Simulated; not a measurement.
# From LDA to G0W0: CsH (rocksalt (001) film, 5 layers)

Wanted: the gap of CsH (rocksalt (001) film, 5 layers) with a many-body correction, and the time that it takes.

Calculated with an electronic-structure code; LDA, then G0W0 on it, plane waves, PAW.

Most raw output is cut from this account.

### 1. Starting point

The cell holds 10 atoms: 5 Cs and 5 H. Its edges and angles: a = 4.509 Å, b = 4.509 Å, c = 52.700 Å, α = 90.0°, β = 90.0°, γ = 90.0°. It derives from CsH. Vacuum lies along c.

Coordinates:

```cif
data_structure
_symmetry_space_group_name_H-M 'P 1'
_symmetry_Int_Tables_number 1
_cell_length_a 4.5085
_cell_length_b 4.5085
_cell_length_c 52.7000
_cell_angle_alpha 90.000
_cell_angle_beta 90.000
_cell_angle_gamma 90.000
_cell_volume 1071.22
loop_
_atom_site_label
_atom_site_type_symbol
_atom_site_fract_x
_atom_site_fract_y
_atom_site_fract_z
_atom_site_occupancy
Cs1 Cs 0.00000 0.00000 0.37901 1
H2 H 0.50000 0.50000 0.37901 1
Cs3 Cs 0.50000 0.50000 0.43951 1
H4 H 0.00000 0.00000 0.43951 1
Cs5 Cs 0.00000 0.00000 0.50000 1
H6 H 0.50000 0.50000 0.50000 1
Cs7 Cs 0.50000 0.50000 0.56049 1
H8 H 0.00000 0.00000 0.56049 1
Cs9 Cs 0.00000 0.00000 0.62099 1
H10 H 0.50000 0.50000 0.62099 1
```

The start is a generated structure, not a measured one. Spin-orbit coupling is left out unless a step names it. The Coulomb interaction is cut off across the vacuum.

The logs state that the PAW files were generated under PBE.

### 2. Relaxation

The structure is relaxed first.

This step: DFT, LDA, plane waves, PAW; PAW set soft_1.

input.yaml

```yaml
crystal:
  lattice:
    - [4.5085128368, 0.0, 0.0]
    - [0.0, 4.5085128368, 0.0]
    - [0.0, 0.0, 52.7]
  atoms:
    - { symbol: Cs, position: [0.0, 0.0, 0.3790132827] }
    - { symbol: H, position: [0.5, 0.5, 0.3790132827] }
    - { symbol: Cs, position: [0.5, 0.5, 0.4395066413] }
    - { symbol: H, position: [0.0, 0.0, 0.4395066413] }
    - { symbol: Cs, position: [0.0, 0.0, 0.5] }
    - { symbol: H, position: [0.5, 0.5, 0.5] }
    - { symbol: Cs, position: [0.5, 0.5, 0.5604933587] }
    - { symbol: H, position: [0.0, 0.0, 0.5604933587] }
    - { symbol: Cs, position: [0.0, 0.0, 0.6209867173] }
    - { symbol: H, position: [0.5, 0.5, 0.6209867173] }
  periodic: [true, true, false]
kpoints:
  mp_grid: { grid: [6, 6, 1] }
hamiltonian:
  xc: lda
  pseudopotentials: { kind: paw, paw: { folder: soft_1 }, xc_functional: pbe }
scf:
  occupations: { method: fermi_dirac, width: 0.02 }
relax:
  f_tol: 0.02
  max_steps: 100
```

Run with:

```sh
dft run input.yaml --threads 2 --pin off --max-ram 92160MiB --backend cuda --events-out ev --progress --plain --runs-dir out --devices 1 --max-vram 13GiB
```

Elapsed: 15 s, on 1 × NVIDIA H100 80GB HBM3 (shared by 6 runs) with 2 threads of AMD EPYC 7R13 (Zen 3), shared host; peak memory 1.1 GiB; 23 s of CPU time.

Relaxation path:

```csv
step,energy less that of the first step (eV),largest force component (eV/Å)
1,0.0000,0.1229
2,-0.0488,0.0723
3,-0.0642,0.0574
4,-0.0700,0.0217
5,-0.0707,0.0026
```

The run keeps the 16 symmetry operations that it works with, so distortions that break them were not tested.

The atoms that moved most (Å):

```csv
atom,dx,dy,dz,length
H2,0.000,0.000,0.381,0.381
H10,0.000,0.000,-0.381,0.381
Cs1,0.000,0.000,0.323,0.323
Cs9,0.000,0.000,-0.323,0.323
Cs3,0.000,0.000,0.167,0.167
Cs7,0.000,0.000,-0.167,0.167
H4,0.000,0.000,0.128,0.128
H8,0.000,0.000,-0.128,0.128
```

### 3. The LDA band structure

Levels along a band path and on the mesh show where this functional puts the band edges.

The cell differs from the one that the last finished run ended in (c 52.700 → 47.400 Å).

input.yaml

```yaml
crystal:
  lattice:
    - [4.5085128368, 0.0, 0.0]
    - [0.0, 4.5085128368, 0.0]
    - [0.0, 0.0, 47.4]
  atoms:
    - { symbol: Cs, position: [0.0, 0.0, 0.3723029353] }
    - { symbol: H, position: [0.5, 0.5, 0.3735165359] }
    - { symbol: Cs, position: [0.5, 0.5, 0.4362594546] }
    - { symbol: H, position: [0.0, 0.0, 0.4354435434] }
    - { symbol: Cs, position: [0.0, 0.0, 0.5] }
    - { symbol: H, position: [0.5, 0.5, 0.5] }
    - { symbol: Cs, position: [0.5, 0.5, 0.5637405454] }
    - { symbol: H, position: [0.0, 0.0, 0.5645564566] }
    - { symbol: Cs, position: [0.0, 0.0, 0.6276970647] }
    - { symbol: H, position: [0.5, 0.5, 0.6264834641] }
  periodic: [true, true, false]
kpoints:
  mp_grid: { grid: [4, 4, 1] }
  band_path:
    path: [[0, 0, 0], [0.5, 0, 0], [0.5, 0.5, 0], [0, 0.5, 0], [0, 0, 0]]
    npoints: 10
hamiltonian:
  xc: lda
  pseudopotentials: { kind: paw, paw: { folder: soft_1 }, xc_functional: pbe }
scf:
  occupations: { method: fermi_dirac, width: 0.02 }
  n_extra_bands: 7
output:
  eigenvalues: true
  forces: true
  stress: true
  write_density: true
  write_potential: true
  elf: true
  volumetric_format: npy
```

The job ended after 11 s (1 × NVIDIA H100 80GB HBM3 (shared by 6 runs) with 2 threads; peak memory 1.1 GiB; 14 s of CPU time).

This step gave:

| Item | Value |
| --- | --- |
| filled bands | 25 |
| gap | 1.956 eV |
| valence top at | X |
| conduction bottom at | X |
| least direct gap | 1.956 eV |
| cell height | 47.40 Å |
| thickness between outer atoms | 12.11 Å |
| ionisation potential (top face) | 3.315 eV |
| electron affinity (top face) | 1.359 eV |

Over mesh and path the gap is 1.956 eV, direct, at k = (0.500, 0.000, 0.000). The program's warnings for this run: xc potential rough in thin density.

Electronic bands along the path, in eV, zero at the top of the highest nominally filled band:

```csv
point,band 22,band 23,band 24,band 25,band 26,band 27,band 28,band 29
Γ,-1.46,-1.35,-1.10,-1.08,2.58,2.58,2.69,3.05
halfway,-0.94,-0.94,-0.66,-0.60,2.62,2.69,2.85,3.12
X,-0.56,-0.29,-0.16,0.00,1.96,1.99,2.44,2.48
halfway,-0.95,-0.68,-0.56,-0.40,2.74,2.78,3.06,3.11
S,-1.30,-1.02,-0.90,-0.74,2.88,2.88,3.30,3.30
halfway,-0.95,-0.68,-0.56,-0.40,2.74,2.78,3.06,3.11
Y,-0.56,-0.29,-0.16,0.00,1.96,1.99,2.44,2.48
halfway,-0.94,-0.94,-0.66,-0.60,2.62,2.69,2.85,3.12
Γ,-1.46,-1.35,-1.10,-1.08,2.58,2.58,2.69,3.05
```

Valence density in the ca plane at fractional y = 0.000, with atoms of Cs and H within 0.2 Å of it. It is the smooth field of the valence electrons, not physical close to the nuclei.

Values in units of 1e-1 e/Å³, 7 rows by 16 columns, each cell a mean:
```
0.0 0.0 0.0 0.0 0.0 0.0 0.9 8.3 8.2 2.6 2.4 3.9 1.1 8.1 8.1 3.0
0.0 0.0 0.0 0.0 0.0 0.0 0.3 3.7 5.1 0.8 0.6 0.8 0.4 3.4 5.3 0.9
0.0 0.0 0.0 0.0 0.0 0.0 0.1 0.4 0.6 0.2 0.2 0.2 0.1 0.4 0.6 0.2
0.0 0.0 0.0 0.0 0.0 0.0 0.0 0.1 0.2 0.1 0.1 0.2 0.1 0.1 0.2 0.1
0.0 0.0 0.0 0.0 0.0 0.0 0.1 0.9 1.2 0.3 0.3 0.3 0.2 0.8 1.2 0.3
0.0 0.0 0.0 0.0 0.0 0.0 0.5 5.7 7.6 1.2 0.9 1.2 0.6 5.3 7.8 1.4
0.0 0.0 0.0 0.0 0.0 0.0 1.1 7.9 6.1 3.0 3.2 5.8 1.3 8.0 5.7 3.5
```
Columns run along c (16.0 Å, from fractional 0.20 to 0.54 of the cell), rows up along a (4.5 Å). Atoms in or near the plane, at fractional coordinates: Cs at (0.37, 0.00), H at (0.44, 0.00), Cs at (0.50, 0.00).

Electrostatic potential energy in the ca plane at fractional y = 0.000, with atoms of Cs and H within 0.2 Å of it. With pseudopotentials it is smooth inside the atoms' cores, unlike the true potential.

Ten even steps from '0' (-28 eV) to '9' (1 eV), each cell a mean:
```
99999999999999999874000005899725999720000269
99999999999999999986200036899999999841001479
99999999999999999988643468999999999875335789
99999999999999999998887889999999999988778899
99999999999999999999999999999999999999999999
99999999999999999999999999999999999999999999
99999999999999999999999999999999999999999999
99999999999999999999888899999999999998888999
99999999999999999998765678999999999987667889
99999999999999999987410147999999999863112689
99999999999999999885000015899968999730000279
99999999999999999873001004899503999620000169
```
Columns run along c (16.0 Å, from fractional 0.20 to 0.54 of the cell; values clipped at the 3rd and 97th percentile), rows up along a (4.5 Å). Atoms in or near the plane, at fractional coordinates: Cs at (0.37, 0.00), H at (0.44, 0.00), Cs at (0.50, 0.00).

### 4. One-shot GW

G0W0 replaces the xc potential by a self-energy built once from the orbitals of the start. Levels are corrected in the window of bands that the input names, at points of the mesh.

This step: G0W0 on LDA, plane waves, PAW; PAW set soft_1.

input.yaml, the sections that differ from step 3:

```yaml
kpoints:
  mp_grid: { grid: [4, 4, 1] }
scf:
  occupations: { method: fixed }
  convergence: { dr2_threshold: 1.0e-10 }
gw:
  n_empty_bands: 1146
  ecut_chi: 65.0
  qp_bands: [v3, c3]
  qp_kpoints: band_edges
  screening: { model: contour_deformation }
# crystal, hamiltonian: as in step 3
# output: removed
```

Run time: 69 s. Hardware: 1 × NVIDIA H100 80GB HBM3 (shared by 6 runs) with 2 threads; peak memory 5.6 GiB.

Numbers from this step:

| Item | Value |
| --- | --- |
| bands summed | 1171 |
| plane waves in the screening matrix | 1103 |
| q-points in the mesh | 16 |
| G0W0 gap over the corrected points | 4.256 eV |
| k of the valence top | 0, -0.5, 0 |
| k of the conduction bottom | 0, -0.5, 0 |
| starting gap on the mesh | 1.956 eV |
| Z at the valence top | 0.7428 |
| Z at the conduction bottom | 0.8173 |
| least direct G0W0 gap over the corrected points | 4.256 eV |

Over all 6 irreducible mesh points the G0W0 gap is 4.256 eV, direct, at k = (0.000, -0.500, 0.000). The LDA gap of this run on the mesh is 1.956 eV. The two states that bound the G0W0 gap lie that far apart at the start, so the correction of the gap is 4.256 − 1.956 = +2.300 eV. The program marks 1 of the 36 corrected levels as in doubt (energies apart), neither edge state among them.

Labels follow the order of the start: v1 is the top filled band, c1 the lowest empty one; levels that stay degenerate share a row, the window can cut a multiplet, doubted levels are not marked in this list, bands outside the window were not corrected, and the list may be a part of the corrected levels. Levels before and after the correction, in eV, zero at the valence-band top of each column:

```csv
,conduction bottom,valence top
Kohn-Sham,1.96,0.00
G0W0,4.26,0.00
```

```csv
,level,occupation,energy (eV)
Kohn-Sham,(0 -0.5 0) v3,2,-0.290
Kohn-Sham,(0 -0.5 0) v2,2,-0.164
Kohn-Sham,(0 -0.5 0) v1,2,0.000
Kohn-Sham,(0 -0.5 0) c1,0,1.956
Kohn-Sham,(0 -0.5 0) c2,0,1.986
Kohn-Sham,(0 -0.5 0) c3,0,2.437
G0W0,(0 -0.5 0) v3,2,-0.250
G0W0,(0 -0.5 0) v2,2,-0.181
G0W0,(0 -0.5 0) v1,2,0.000
G0W0,(0 -0.5 0) c1,0,4.256
G0W0,(0 -0.5 0) c2,0,4.269
G0W0,(0 -0.5 0) c3,0,4.755
```

The parts of the quasiparticle energy for the two states that bound the G0W0 gap, in eV on the run's own scale (QP = start + Σx + Σc − Vxc, with Σc at the quasiparticle energy):

```csv
edge,k,band,start,Σx,Σc,Vxc,Z,QP
valence top,"(0.000, -0.500, 0.000)",25,−3.315,−13.888,1.915,−10.715,0.743,−4.573
conduction bottom,"(0.000, -0.500, 0.000)",26,−1.359,−3.700,−3.063,−7.805,0.817,−0.317
```

### 5. Spin-orbit coupling

This run has two-component orbitals with spin-orbit coupling.

This step: DFT, LDA with spin-orbit coupling, plane waves, PAW; PAW set soft_1.

input.yaml: that of step 4 with these lines changed.

```diff
@@ -19,13 +19,17 @@
   mp_grid: { grid: [4, 4, 1] }
+  band_path:
+    path: [[0.0, 0.0, 0.0], [0.5, 0.0, 0.0], [0.5, 0.5, 0.0], [0.0, 0.5, 0.0]]
+    npoints: 1
 hamiltonian:
   xc: lda
-  pseudopotentials: { kind: paw, paw: { folder: soft_1 }, xc_functional: pbe }
+  pseudopotentials: { kind: paw_fr, paw: { folder: soft_1 }, xc_functional: pbe }
 scf:
   occupations: { method: fixed }
-  convergence: { dr2_threshold: 1.0e-10 }
-gw:
-  n_empty_bands: 1146
-  ecut_chi: 65.0
-  qp_bands: [v3, c3]
-  qp_kpoints: band_edges
-  screening: { model: contour_deformation }
+  n_extra_bands: 14
+magnetization:
+  noncollinear: true
+  spin_orbit: true
+output:
+  eigenvalues: true
+  forces: true
+  stress: true
```

Wall time 9.5 s (1 × NVIDIA H100 80GB HBM3 (shared by 6 runs) with 2 threads); peak memory 1.2 GiB.

Numbers from this step:

```
gap                             : 1.957 eV
valence top at                  : X
conduction bottom at            : X
least direct gap                : 1.957 eV
cell height                     : 47.40 Å
thickness between outer atoms   : 12.11 Å
ionisation potential (top face) : 3.315 eV
electron affinity (top face)    : 1.359 eV
```

Over mesh and listed points the gap is 1.957 eV, direct, at k = (0.500, 0.000, 0.000). LDA+SOC against LDA: 1.957 − 1.956 = +0.001 eV, with the same mesh, set of files (read in its fully relativistic form for the spin-orbit run) and cutoff, and both edges at the same k points. The spin-orbit run sees mesh and listed points alone, so its gap is an upper bound: the coupling can move an edge off these points, and the change over the zone, its sign included where it is small, is not known.

### 6. The runs together

Each gap is the least one over the points named; times are wall times on shared hosts, not benchmarks. A G0W0 time includes the run's own self-consistent start. Runs with listed points see these and the mesh alone, so an edge that moves elsewhere is missed. Rows marked * are further runs, not shown as steps, whose inputs differ from the G0W0 step on the same start in the columns given; solver thresholds can differ too. Symmetry makes (0.500, 0.000, 0.000) and (0.000, -0.500, 0.000) one point.

```csv
level,mesh,"files, cutoff","bands summed, screening",points,gap (eV),valence top,conduction bottom,least direct gap (eV),time
LDA,4×4×1,"soft_1 PAW, 420 eV",-,mesh and path,1.956,"(0.500, 0.000, 0.000)","(0.500, 0.000, 0.000)",1.956,11 s
LDA+SOC,4×4×1,"soft_1 PAW, 420 eV",-,mesh and listed points,1.957,"(0.500, 0.000, 0.000)","(0.500, 0.000, 0.000)",1.957,9.5 s
G0W0@LDA*,4×4×1,"soft_1 PAW, 420 eV","497, 36 eV",all 6 irreducible mesh points,4.134,"(0.000, -0.500, 0.000)","(0.000, -0.500, 0.000)",4.134,37 s
G0W0@LDA,4×4×1,"soft_1 PAW, 420 eV","1171, 65 eV",all 6 irreducible mesh points,4.256,"(0.000, -0.500, 0.000)","(0.000, -0.500, 0.000)",4.256,69 s
```

### 7. Summary of results

| Property | Result |
| --- | --- |
| LDA gap over mesh and path | 1.956 eV, direct, at k = (0.500, 0.000, 0.000) |
| G0W0@LDA gap over all 6 irreducible mesh points | 4.256 eV, direct, at k = (0.000, -0.500, 0.000) |
| LDA+SOC gap over mesh and listed points | 1.957 eV |
| GW settings | 4×4×1 mesh, 1146 empty bands, screening to 65 eV, PAW set soft_1 files |
| known limits | finite bands, screening cutoff and k mesh; no spin-orbit coupling in G0W0; screening cutoff under 40 eV in some runs |

**Reading.** Over all 6 irreducible mesh points the G0W0 gap is 4.256 eV, direct, at k = (0.000, -0.500, 0.000). The LDA gap of this run on the mesh is 1.956 eV. The two states that bound the G0W0 gap lie that far apart at the start, so the correction of the gap is 4.256 − 1.956 = +2.300 eV. The valence state moves by −4.573 − (−3.315) = −1.258 eV and the conduction state by −0.317 − (−1.359) = +1.042 eV, on the run's own scale; with 497 bands the edge states move by −1.058 and +1.120 eV, so the split between the edges depends on the bands and cutoff. Both edges that LDA shows over mesh and path lie at k points where levels were corrected. Levels at other points were not corrected, so a lower G0W0 gap elsewhere in the zone is not ruled out. From 497 bands and 36 eV to 1171 bands and 65 eV the gap moves by 4.256 − 4.134 = +0.122 eV; bands and screening cutoff rise together, so their parts are not told apart. Two runs can't test a law of convergence, so the limit is not known. LDA+SOC against LDA: 1.957 − 1.956 = +0.001 eV, with the same mesh, set of files (read in its fully relativistic form for the spin-orbit run) and cutoff, and both edges at the same k points. The spin-orbit run sees mesh and listed points alone, so its gap is an upper bound: the coupling can move an edge off these points, and the change over the zone, its sign included where it is small, is not known. What spin-orbit coupling does to the G0W0 levels was not computed, so no sum with the G0W0 gap is formed. For the G0W0 step: the program marks 1 of the 36 corrected levels as in doubt (energies apart), neither edge state among them. The G0W0 runs are scalar-relativistic. No pair of G0W0 runs that differ in the mesh alone is shown (4×4×1 is a supercell whose nearest images lie 18 Å apart), so the error from the mesh is not known here. G0W0 is shown with one set of atomic data (soft_1 PAW), so the error from the files is not known here. A screening cutoff under 40 eV is crude: G0W0@LDA with 497 bands at 36 eV.

[Paths, hosts, dates, memory and timing lines, banners, echoed tables and standing remarks are left out of the program output.]

[Logs are printed without paths, hosts, clocks, repeated set-up lines and the standing remarks that a program may print on its own settings, such as how far it seeks lower states.]

[Runs of the session that timed out or met a known fault of the program may be left out.]

[Cells called generated may have been cut or substituted from an entry of the Crystallography Open Database or the Materials Project.]

[Hosts, paths, dates, database ids (printed as entryN), source tags and the programs' standing remarks are cut or masked in the printed files.]
